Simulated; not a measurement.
# ZrPbO3 (model cell, started as cubic perovskite with Zr in the octahedra), mode at q = (-0.5, -0.5, -0.5) of 182.4i cm⁻¹, pattern of space group no. 167: energy from the parent against largest atomic shift, fitted and tested on a withheld row

System: ZrPbO3 (model cell, started as cubic perovskite with Zr in the octahedra), mode at q = (-0.5, -0.5, -0.5) of 182.4i cm⁻¹, pattern of space group no. 167, 2 Pb, 2 Zr and 6 O in the cell. Cell as run: a = 5.856, b = 5.856, c = 5.856 Å, angles 90.0, 60.0, 60.0°, 10 atoms. From the study “What ZrPbO3 (model cell, started as cubic perovskite with Zr in the octahedra) distorts into”.

Method: DFT PBEsol, scalar-relativistic, plane waves, PAW; PAW set soft_1. Settings shared by all rows: cutoff 420 eV. Each path keeps the symmetry of its pattern, so a lower phase may lie along a pattern not tried. The q mesh stands for a supercell only 8.3 Å across, so branches between the solved wavevectors are rough. Spin-orbit coupling is left out, which can matter for the heavy elements here. The starting cell was built on a prototype and not taken from a measurement, so the phase need not exist.

Results; the value marked ? is withheld:

```tsv
largest atomic shift (Å)	energy from the parent (meV/atom)
0	0.00
0.04	-0.93
0.08	?
0.14	-10.63
0.22	-23.16
0.32	-37.45
0.45	-34.92
0.6	38.07
```

**Question.** What energy from the parent should the row at largest atomic shift = 0.08 Å hold? Fit a suitable law to the other rows.

**Law.** Measured from the parent, where it is zero, the energy is expanded in even powers of the amplitude, as for a mode whose two signs are alike. In symbols, E = c2 u² + c4 u⁴ + c6 u⁶, with energy from the parent in meV/atom.

**Fit.** Least squares on 6 rows gives c2 = -579.713, c4 = 2150.74 and c6 = -685.283.

```tsv
largest atomic shift (Å)	computed	fit	computed − fit
0.04	-0.93	-0.922	-0.008
0.14	-10.63	-10.541	-0.089
0.22	-23.16	-23.098	-0.062
0.32	-37.45	-37.546	0.096
0.45	-34.92	-34.889	-0.031
0.6	38.07	38.067	0.003
```

The quadratic term is negative, so the parent is unstable along this mode; the fit's minimum lies at u = 0.381 Å, 40.9 meV/atom down.

**Prediction.** At largest atomic shift = 0.08 Å the law predicts -3.622 meV/atom. The computed value is -3.66 meV/atom, 0.038 below the prediction. The row lies between fitted rows, so this is an interpolation. The miss is smaller than the rms residual of the fit, 0.061.

Measured cost of this study's runs, whether or not they are used above (PBEsol, ZrPbO3, cutoff 420 eV), all on 8 threads of Arm Neoverse V2, shared host:

| run | atoms | k-mesh | q-mesh | runs | wall time |
| --- | --- | --- | --- | --- | --- |
| SCF | 5 | 4×4×4 | – | 1 | 0.46 s |
| cell relaxation | 5 | 8×8×8 | – | 2 | 1.6 to 2.9 s each |
| DFPT phonons | 5 | 8×8×8 | – | 1 | 34 s |
| cell relaxation | 5 | 12×12×12 | – | 1 | 2.9 s |
| DFPT phonons | 5 | 12×12×12 | – | 1 | 92 s |
| DFPT phonons | 5 | 12×12×12 | 2×2×2 | 1 | 2.7 min |
| SCF | 10 | 8×8×8 | – | 16 | 1.6 to 3.5 s each |
| cell relaxation | 10 | 8×8×8 | – | 2 | 7.5 to 26 s each |
| DFPT phonons | 10 | 8×8×8 | – | 1 | 6.4 min |

[Logs are printed without paths, hosts, clocks, repeated set-up lines and the standing remarks that a program may print on its own settings, such as how far it seeks lower states.]

[Hosts, paths, dates, database ids (printed as entryN), source tags and the programs' standing remarks are cut or masked in the printed files.]
